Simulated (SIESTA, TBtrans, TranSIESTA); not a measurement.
# Transport through Bi chain with one bond drawn out by 1.4 Å, part 2 of 4

How does Bi chain with one bond drawn out by 1.4 Å carry current as the voltage rises? The current runs along the third cell vector; the first and last atoms are layers of the leads.

SIESTA 5.4.2, TranSIESTA 5.4.2 and TBtrans 5.4.2; PBE, numerical atomic orbitals (SZP), PseudoDojo norm-conserving files converted to PSML; Green functions with half-infinite leads (the session's first sound run).

So far. Step 2 (The electrode): SIESTA lists orbital radii in bohr. The longest on the lead's atoms, 7.03 bohr, is 3.72 Å, so two such orbitals overlap up to 7.43 Å; the nearest atoms of layers two apart are 11.60 Å apart. The projectors of the pseudopotentials let the Hamiltonian reach a little farther than the overlap. Step 3 (Self-consistent junction, 0 V, case first run): The open region is not held to a fixed charge; it ends 0.043 electron under neutrality, which can shift levels.

**4. T(E) at 0 V, case first run**

This step: PBE, numerical atomic orbitals (SZP), PseudoDojo norm-conserving files converted to PSML; open system by non-equilibrium Green functions (TBtrans 5.4.2).

T(E) comes from the Green function of the saved Hamiltonian with both leads attached, energy by energy.

TBT.fdf reads:

```
TS.Voltage 0 eV
%block TBT.k
  1 0 0 0.0
  0 1 0 0.0
  0 0 1 0.0
%endblock TBT.k
%block TBT.Contour.line
  from -2.0125 eV to 2.0125 eV
  delta 0.025 eV
  method mid-rule
%endblock TBT.Contour.line
TBT.T.Bulk true
TBT.DOS.Gf true
TBT.T.Eig 3
TBT.Elecs.Eta 0.0001 eV
TBT.DOS.A true
TBT.Current.Orb true
%include DEV.fdf
```

Command:

```console
$ OMP_NUM_THREADS=1 mpirun -n 2 tbtrans TBT.fdf > main.tbt0.out
```

Log:

```text
[set-up: chosen lines alone; mixer, timer, moment and ruler lines and repeats of a warning are left out throughout]
                           *  WELCOME TO TBtrans  *
reinit: Reading from file TBT.fdf
reinit: System Label: DEV
tbt: Number of transport k-points = 1
tbt: Electronic temperature (reference)             =  300.0000 K
tbt: No applied bias
tbt:           >> Electrodes <<
tbt: >> Left
tbt:   Chemical shift                               =    0.000000 eV
tbt:   Electronic temperature                       =  300.000000 K
tbt:   Electrode self-energy imaginary Eta          =  0.1000E-03 eV
tbt: >> Right
tbt:   Chemical shift                               =    0.000000 eV
tbt:   Electronic temperature                       =  300.000000 K
tbt:   Electrode self-energy imaginary Eta          =  0.1000E-03 eV
ts:              >> TBtrans contour <<
 Left principal cell is perfect!
 Right principal cell is perfect!
Region (4): [A]-device
  [ 4 -- 7 ]
  [ 1 -- 3 ]
  [ 4 -- 5 ]
  [ 8 -- 10 ]
  [ 6 -- 7 ]
Region (3): [TRI] device region
tbt: [memory] sum of electrode and sparse: 427.523 kB
tbt: Estimated file size of DEV.TBT.nc: 1.585 MB
[...]
Currents (ensure entire Fermi function window):
Left -> Right, V [V] / I [A]:  0.00000     V /  0.00000     A
Left -> Right, V [V] / P [W]:  0.00000     V /  0.00000     W
```

Run time: 1.4 s. Hardware: 2 MPI ranks of Arm Neoverse V2, shared host; peak memory 0.18 GiB.

This step gave:

```
transmission at the Fermi level : 0.5495
open channels of the lead       : 2.999
conductance                     : 0.5491 G₀
thermopower                     : -2.105 μV/K
```

One spin. Table of transmission by energy, zero at the Fermi level:

energy (eV), transmission and a bar from the least value:
```
   -2.000      0.169 
   -1.800      0.188 #
   -1.600      0.206 ###
   -1.400      0.229 ####
   -1.200      0.265 #######
   -1.000      0.304 ##########
   -0.800      0.350 #############
   -0.600      0.404 #################
   -0.400      0.460 #####################
   -0.200      0.511 ########################
    0.000      0.550 ###########################
    0.200      0.574 #############################
    0.400      0.586 ##############################
    0.600      0.590 ##############################
    0.625      0.590 ##############################
    0.800      0.588 ##############################
    1.000      0.582 #############################
    1.200      0.569 ############################
    1.400      0.546 ###########################
    1.600      0.503 ########################
    1.800      0.419 ##################
    2.000      0.419 ##################
```

Mulliken DOS an atom, one spin over height of the atomic layer and energy from the Fermi level.

Values in states/eV, 22 rows by 4 columns, each cell a mean:
```
0.05 0.10 0.10 0.05
0.48 0.25 0.25 0.48
0.87 0.41 0.41 0.87
0.92 0.50 0.50 0.92
0.87 0.56 0.56 0.87
0.77 0.62 0.62 0.77
0.64 0.68 0.68 0.64
0.49 0.74 0.74 0.49
0.35 0.81 0.81 0.35
0.23 0.87 0.87 0.23
0.15 0.93 0.93 0.15
0.13 0.97 0.97 0.13
0.20 0.99 0.99 0.20
0.36 0.98 0.98 0.36
0.59 0.94 0.94 0.59
0.90 0.88 0.88 0.90
1.22 0.81 0.81 1.22
1.50 0.72 0.72 1.50
1.21 0.48 0.48 1.21
0.10 0.14 0.14 0.10
0.10 0.14 0.14 0.10
0.11 0.13 0.13 0.11
```
Columns: height of the atomic layer (Å) from 10.2 to 20.2 (not evenly spaced); rows upwards: energy from the Fermi level (eV) from -2 to 2.

One spin. Open channels of the lead against energy, zero at the Fermi level:

energy (eV), open channels of the lead and a bar from the least value:
```
   -2.000       1.00 
   -1.900       1.00 
   -1.800       1.00 
   -1.700       1.00 
   -1.600       1.00 
   -1.500       1.00 
   -1.400       3.00 ##############################
   -1.300       3.00 ##############################
   -1.200       3.00 ##############################
   -1.100       3.00 ##############################
   -1.000       3.00 ##############################
   -0.900       3.00 ##############################
   -0.800       3.00 ##############################
   -0.700       3.00 ##############################
   -0.600       3.00 ##############################
   -0.500       3.00 ##############################
   -0.400       3.00 ##############################
   -0.300       3.00 ##############################
   -0.200       3.00 ##############################
   -0.100       3.00 ##############################
    0.000       3.00 ##############################
    0.100       3.00 ##############################
    0.200       3.00 ##############################
    0.300       3.00 ##############################
    0.400       3.00 ##############################
    0.500       3.00 ##############################
    0.600       3.00 ##############################
    0.700       3.00 ##############################
    0.800       3.00 ##############################
    0.900       3.00 ##############################
    1.000       3.00 ##############################
    1.100       3.00 ##############################
    1.200       3.00 ##############################
    1.300       3.00 ##############################
    1.400       3.00 ##############################
    1.500       3.00 ##############################
    1.600       3.00 ##############################
    1.700       3.00 ##############################
    1.800       2.99 ##############################
    1.900       1.00 
    2.000       1.00
```

One spin; device region. Table of density of states, device by energy, zero at the Fermi level; read off at these points:

| energy (eV) | density of states, device (states/eV) |
| --- | --- |
| -2.00 | 0.494 |
| -1.80 | 0.485 |
| -1.60 | 0.474 |
| -1.40 | 3.47 |
| -1.25 | 4.52 |
| -1.20 | 4.47 |
| -1.00 | 4.02 |
| -0.80 | 3.48 |
| -0.60 | 2.97 |
| -0.40 | 2.55 |
| -0.20 | 2.27 |
| 0.00 | 2.15 |
| 0.20 | 2.17 |
| 0.40 | 2.27 |
| 0.60 | 2.44 |
| 0.80 | 2.62 |
| 1.00 | 2.77 |
| 1.20 | 2.86 |
| 1.25 | 2.87 |
| 1.40 | 2.82 |
| 1.60 | 2.48 |
| 1.80 | 0.596 |
| 2.00 | 0.294 |

The eigenchannel transmission by energy, zero at the Fermi level:

| energy (eV) | channel 1 | channel 2 = channel 3 |
| --- | --- | --- |
| -2.000 | 0.169 | 1.7e-14 |
| -1.900 | 0.178 | 4.9e-14 |
| -1.800 | 0.188 | 1.6e-13 |
| -1.700 | 0.197 | 6.0e-13 |
| -1.600 | 0.206 | 3.4e-12 |
| -1.500 | 0.216 | 6.0e-11 |
| -1.400 | 0.225 | 0.00190 |
| -1.300 | 0.234 | 0.00653 |
| -1.200 | 0.244 | 0.0109 |
| -1.100 | 0.253 | 0.0157 |
| -1.000 | 0.262 | 0.0213 |
| -0.900 | 0.271 | 0.0278 |
| -0.800 | 0.280 | 0.0354 |
| -0.700 | 0.288 | 0.0441 |
| -0.600 | 0.297 | 0.0535 |
| -0.500 | 0.305 | 0.0634 |
| -0.400 | 0.313 | 0.0733 |
| -0.300 | 0.321 | 0.0826 |
| -0.200 | 0.329 | 0.0909 |
| -0.100 | 0.336 | 0.0978 |
| 0.000 | 0.343 | 0.103 |
| 0.100 | 0.350 | 0.107 |
| 0.200 | 0.357 | 0.109 |
| 0.300 | 0.363 | 0.109 |
| 0.400 | 0.369 | 0.109 |
| 0.500 | 0.374 | 0.107 |
| 0.600 | 0.380 | 0.105 |
| 0.700 | 0.384 | 0.103 |
| 0.800 | 0.389 | 0.0997 |
| 0.900 | 0.393 | 0.0963 |
| 1.000 | 0.397 | 0.0924 |
| 1.100 | 0.401 | 0.0879 |
| 1.200 | 0.404 | 0.0827 |
| 1.300 | 0.407 | 0.0763 |
| 1.400 | 0.409 | 0.0683 |
| 1.500 | 0.412 | 0.0581 |
| 1.600 | 0.414 | 0.0445 |
| 1.700 | 0.416 | 0.0262 |
| 1.800 | 0.417 | 7.3e-4 |
| 1.900 | 0.418 | 5.5e-10 |
| 2.000 | 0.419 | 9.6e-11 |

The conductance is 0.549 G0. The largest eigenchannels at the Fermi level pass 0.34, 0.10 and 0.10. By hand: With G0 = 2e²/h = 77.48 µS, G = 0.549 × 77.48 µS = 42.5 µS, a resistance of 23.5 kΩ. Mott's formula S = −(π²k²T/3e) d ln T/dE has the factor 7.33 µV/K × eV at 300 K; T(−0.05 eV) = 0.5412 and T(+0.05 eV) = 0.5569 give a slope of 0.287 per eV and S ≈ -2.10 µV/K, against -2.11 from the full integral. The shot noise follows from the channels: F = ΣT(1 − T)/ΣT = 0.410 / 0.550 = 0.75.

**5. Self-consistent junction under bias, bias -0.3 V**

This step: PBE, numerical atomic orbitals (SZP), PseudoDojo norm-conserving files converted to PSML; open system by non-equilibrium Green functions (TranSIESTA 5.4.2).

The lower lead's level is set to -0.15 eV and the upper one's to +0.15 eV. The run starts from the density of the voltage before, since a large jump in bias often fails to converge.

DEV.fdf reads:

```
SystemLabel DEV
NumberOfAtoms 10
NumberOfSpecies 1
%block ChemicalSpeciesLabel
  1 83 Bi
%endblock ChemicalSpeciesLabel
LatticeConstant 1.0 Ang
%block LatticeVectors
  9.000000 0.000000 0.000000
  0.000000 9.000000 0.000000
  0.000000 0.000000 30.400000
%endblock LatticeVectors
AtomicCoordinatesFormat Ang
%block AtomicCoordinatesAndAtomicSpecies
  4.500000 4.500000 1.450000 1
  4.500000 4.500000 4.350000 1
  4.500000 4.500000 7.250000 1
  4.500000 4.500000 10.150000 1
  4.500000 4.500000 13.050000 1
  4.500000 4.500000 17.350000 1
  4.500000 4.500000 20.250000 1
  4.500000 4.500000 23.150000 1
  4.500000 4.500000 26.050000 1
  4.500000 4.500000 28.950000 1
%endblock AtomicCoordinatesAndAtomicSpecies
XC.Functional GGA
XC.Authors PBE
PAO.BasisSize SZP
PAO.EnergyShift 0.01 Ry
PAO.SplitNorm 0.15
Mesh.Cutoff 250 Ry
ElectronicTemperature 300 K
Spin non-polarized
MaxSCFIterations 120
SCF.MustConverge true
SCF.DM.Tolerance 0.002
SCF.H.Tolerance 0.03 eV
TS.SCF.DM.Tolerance 0.0001
TS.SCF.H.Tolerance 3.675e-04 Ry
SCF.Mixer.Method Pulay
SCF.Mixer.Weight 0.1
SCF.Mixer.History 4
WriteMullikenPop 1
%block kgrid.MonkhorstPack
  1 0 0 0.0
  0 1 0 0.0
  0 0 5 0.0
%endblock kgrid.MonkhorstPack
%block TS.Elecs
  Left
  Right
%endblock TS.Elecs
%block TS.Elec.Left
  HS ELEC.TSHS
  DM-init bulk
  chemical-potential Left
  semi-inf-direction -A3
  electrode-position 1
  bulk true
  Eta 0.0001 eV
  Out-of-core true
  tbt.Out-of-core false
%endblock TS.Elec.Left
%block TS.Elec.Right
  HS ELEC.TSHS
  DM-init bulk
  chemical-potential Right
  semi-inf-direction +A3
  electrode-position end -1
  bulk true
  Eta 0.0001 eV
  Out-of-core true
  tbt.Out-of-core false
%endblock TS.Elec.Right
%block TS.ChemPots
  Left
  Right
%endblock TS.ChemPots
%block TS.ChemPot.Left
  mu V/2
  contour.eq
    begin
      C-Left
      T-Left
    end
%endblock TS.ChemPot.Left
%block TS.Contour.C-Left
  part circle
  from -50.0 eV + V/2 to -10 kT + V/2
  points 25
  method g-legendre
%endblock TS.Contour.C-Left
%block TS.Contour.T-Left
  part tail
  from prev to inf
  points 10
  method g-fermi
%endblock TS.Contour.T-Left
%block TS.ChemPot.Right
  mu -V/2
  contour.eq
    begin
      C-Right
      T-Right
    end
%endblock TS.ChemPot.Right
%block TS.Contour.C-Right
  part circle
  from -50.0 eV - V/2 to -10 kT - V/2
  points 25
  method g-legendre
%endblock TS.Contour.C-Right
%block TS.Contour.T-Right
  part tail
  from prev to inf
  points 10
  method g-fermi
%endblock TS.Contour.T-Right
TS.Elecs.Neglect.Principal true
TS.Contours.Eq.Pole 2.5 eV
%block TS.Contours.nEq
  neq
%endblock TS.Contours.nEq
%block TS.Contour.nEq.neq
  part line
  from -|V|/2 - 5 kT to |V|/2 + 5 kT
  delta 0.02 eV
  method mid-rule
%endblock TS.Contour.nEq.neq
SaveElectrostaticPotential true
DM.UseSaveDM true
SolutionMethod transiesta
TS.Voltage -0.3 eV
TS.SCF.dQ.Converge false
TS.Contours.nEq.Eta 0.005 eV
```

Command:

```console
$ OMP_NUM_THREADS=1 mpirun -n 2 siesta DEV.fdf > main.scf-0.3.out
```

Log:

```text
[set-up: chosen lines alone; mixer, timer, moment and ruler lines and repeats of a warning are left out throughout]
                           *  WELCOME TO SIESTA  *
reinit: Reading from file DEV.fdf
reinit: System Label: DEV
Semicore shell(s) with 10 electrons included in the valence for Bi
# WARNING: This information might be incomplete!
siesta: System type = chain
initatomlists: Number of atoms, orbitals, and projectors:     10   140   180
redata: Spin configuration                          = none
redata: Mesh Cutoff                                 =   250.0000 Ry
redata: Max. number of SCF Iter                     =      120
Total number of electrons:   150.000000
siesta: k-grid: Number of k-points = 3
ts: Voltage                                         =   -0.3000 Volts
ts: Electronic temperature                          =  300.000000 K
ts: Solution method                                 =    BTD
ts:           >> Electrodes <<
ts: >> Left
ts:   Semi-infinite direction for electrode         = negative wrt. E3
ts:   Chemical shift                                =   -0.150000 eV
ts:   Electronic temperature                        =  300.000000 K
ts:   Bulk H, S in electrode region                 =    T
ts: >> Right
ts:   Semi-infinite direction for electrode         = positive wrt. E3
ts:   Chemical shift                                =    0.150000 eV
ts:   Electronic temperature                        =  300.000000 K
ts:   Bulk H, S in electrode region                 =    T
ts:            >> Residual contour <<
ts:    Number of poles                              =   16
ts:    Number of poles                              =   16
ts:          >> Equilibrium contour <<
ts:         >> non-Equilibrium contour <<
 Left principal cell is perfect!
 Right principal cell is perfect!
Attempting to read DM, EDM from TSDE file... Succeeded...
                     *  WELCOME TO TRANSIESTA  *
InitMesh: MESH = 90 x 90 x 300 = 2430000
InitMesh: Mesh cutoff (required, used) =   250.000   269.152 Ry
[...]
transiesta: Charge distribution, target =    150.00000
Total charge                  [Q]  :    149.95672
Device                        [D]  :     59.24260
Left                          [E1] :    44.19563
Left                 / device [C1] :     0.75924
Right                         [E2] :    44.19563
Right                / device [C2] :     0.75924
Other                         [O]  :      0.80437
Excess charge                [dQ]  : -4.32794E-02
ts-q:         D        E1        C1        E2        C2         dQ
ts-q:    59.262    44.196     0.739    44.196     0.787 -0.160E-01
[...]
iscf     Eharris(eV)        E_KS(eV)     FreeEng(eV)     dDmax    Ef(eV) dHmax(eV)
ts-scf:    1   -26187.461944   -26187.981728   -26187.981728  0.096976 -4.184085  1.928311
ts-q:    59.200    44.196     0.759    44.196     0.755 -0.911E-01
ts-scf:    2   -26187.453932   -26187.937673   -26187.937673  0.112511 -4.184085  0.837375
ts-q:    59.288    44.196     0.755    44.196     0.765  0.360E-02
ts-scf:    3   -26188.760528   -26188.370336   -26188.370336  0.035056 -4.184085  0.454075
ts-q:    59.238    44.196     0.754    44.196     0.763 -0.496E-01
ts-scf:    4   -26187.903950   -26188.144781   -26188.144781  0.011812 -4.184085  0.058843
ts-q:    59.242    44.196     0.754    44.196     0.763 -0.449E-01
ts-scf:    5   -26188.190674   -26188.167420   -26188.167420  0.000874 -4.184085  0.022418
ts-q:    59.245    44.196     0.755    44.196     0.763 -0.413E-01
ts-scf:    6   -26188.203438   -26188.185172   -26188.185172  0.000929 -4.184085  0.018168
ts-q:    59.244    44.196     0.756    44.196     0.762 -0.426E-01
ts-scf:    7   -26188.175076   -26188.180205   -26188.180205  0.000421 -4.184085  0.006256
ts-q:    59.243    44.196     0.756    44.196     0.762 -0.429E-01
ts-scf:    8   -26188.176738   -26188.178498   -26188.178498  0.000090 -4.184085  0.003075
SCF Convergence by DM+H criterion
max |DM_out - DM_in|         :     0.0000901071
max |H_out - H_in|      (eV) :     0.0030753452
     Q(TS) - Q(dev)          :    -0.0429436408
SCF cycle converged after 8 iterations
[...]
siesta: E_KS(eV) =           -22300.3163
[...]
Max    1.458478    constrained
[...]
Max    1.458478    constrained
[...]
transiesta: Charge distribution, target =    150.00000
Total charge                  [Q]  :    149.95706
Device                        [D]  :     59.24340
Left                          [E1] :    44.19563
Left                 / device [C1] :     0.75561
Right                         [E2] :    44.19563
Right                / device [C2] :     0.76241
Other                         [O]  :      0.80437
Excess charge                [dQ]  : -4.29436E-02
[...]
siesta: Final energy (eV):
siesta:  Band Struct. =   -3128.386786
siesta:       Kinetic =   10630.699438
siesta:       Hartree =   13606.293287
siesta:         Edftu =       0.000000
siesta:       Eso     =       0.000000
siesta:    Ext. field =       0.000000
siesta:         Exch. =   -5519.286633
siesta:         Corr. =    -360.543346
siesta:     Bulk bias =       0.000000
siesta:   Exch.-corr. =   -5879.829978
siesta:  Ion-electron =  -37584.988838
siesta:       Ion-ion =   -3072.490184
siesta:       Ekinion =       0.000000
siesta: D3 dispersion =       0.000000
siesta:         Total =  -22300.316276
ts:         E-dN  =       0.284790
ts:     Band Stru =   -1250.144353
ts:       Kinetic =    4256.516244
ts:      Ion-elec =  -35098.667866
ts:         Total =  -26188.178498
siesta:         Fermi =      -4.184085
siesta: Atomic forces (eV/Ang):
siesta:      1    0.000000   -0.000000    0.117144
siesta:      2    0.000000    0.000000    0.082022
siesta:      3   -0.000000   -0.000000   -0.554888
siesta:      4   -0.000000    0.000000    1.458478
siesta:      5    0.000000    0.000000   -0.485420
siesta:      6   -0.000000    0.000000    0.494978
siesta:      7    0.000000   -0.000000   -1.359410
siesta:      8    0.000000   -0.000000    0.263729
siesta:      9   -0.000000    0.000000   -0.077303
siesta:     10   -0.000000   -0.000000    0.103531
siesta: ----------------------------------------
siesta:    Tot   -0.000000    0.000000    0.042860
[...]
WARNING: BASIS_ENTHALPY and BASIS_HARRIS_ENTHALPY files are deprecated. They will be removed in future releases.
[...]
Mulliken Atomic Populations:
Atom #   charge [q] valence [e]  Species
     1     0.000000   15.000000  Bi
     2    -0.000290   15.000290  Bi
     3     0.024670   14.975330  Bi
     4    -0.018316   15.018316  Bi
     5     0.036376   14.963624  Bi
     6     0.003828   14.996172  Bi
     7    -0.024301   15.024301  Bi
     8     0.021252   14.978748  Bi
     9    -0.000276   15.000276  Bi
    10    -0.000000   15.000000  Bi
--------------------
 Total     0.042944
[...]
dhscf: Vacuum level (max, mean) =    0.190807   -0.052108 eV
[...]
Job completed
Job completed
```

The job ended after 12 s (2 MPI ranks; peak memory 0.64 GiB).

This step gave:

* excess charge of the open region: -0.0429 e

Electrostatic, mean over the points within 1.5 Å of the atoms' projections. The potential energy less that at 0 V, bias -0.3 V by z:

| z (Å) | potential energy less that at 0 V, bias -0.3 V (eV) |
| --- | --- |
| 0 | -0.150 |
| 1 | -0.148 |
| 2 | -0.146 |
| 3 | -0.144 |
| 4 | -0.142 |
| 5 | -0.141 |
| 6 | -0.142 |
| 7 | -0.147 |
| 8 | -0.149 |
| 9 | -0.130 |
| 10 | -0.121 |
| 11 | -0.109 |
| 12 | -0.133 |
| 13 | -0.160 |
| 14 | -0.126 |
| 15 | -0.0267 |
| 16 | 0.0865 |
| 17 | 0.155 |
| 18 | 0.148 |
| 19 | 0.112 |
| 20 | 0.115 |
| 21 | 0.124 |
| 22 | 0.141 |
| 23 | 0.148 |
| 24 | 0.143 |
| 25 | 0.141 |
| 26 | 0.142 |
| 27 | 0.144 |
| 28 | 0.146 |
| 29 | 0.148 |
| 30 | 0.150 |

The open region is not held to a fixed charge; it ends 0.043 electron under neutrality, which can shift levels.

(Part 2 of 4 ends here.)

[Logs are printed without paths, hosts, clocks, repeated set-up lines and the standing remarks that a program may print on its own settings, such as how far it seeks lower states.]

[Hosts, paths, dates, database ids (printed as entryN), source tags and the programs' standing remarks are cut or masked in the printed files.]

[The hand estimate by Mott's formula is printed only where it lies within 25 % of the full integral.]
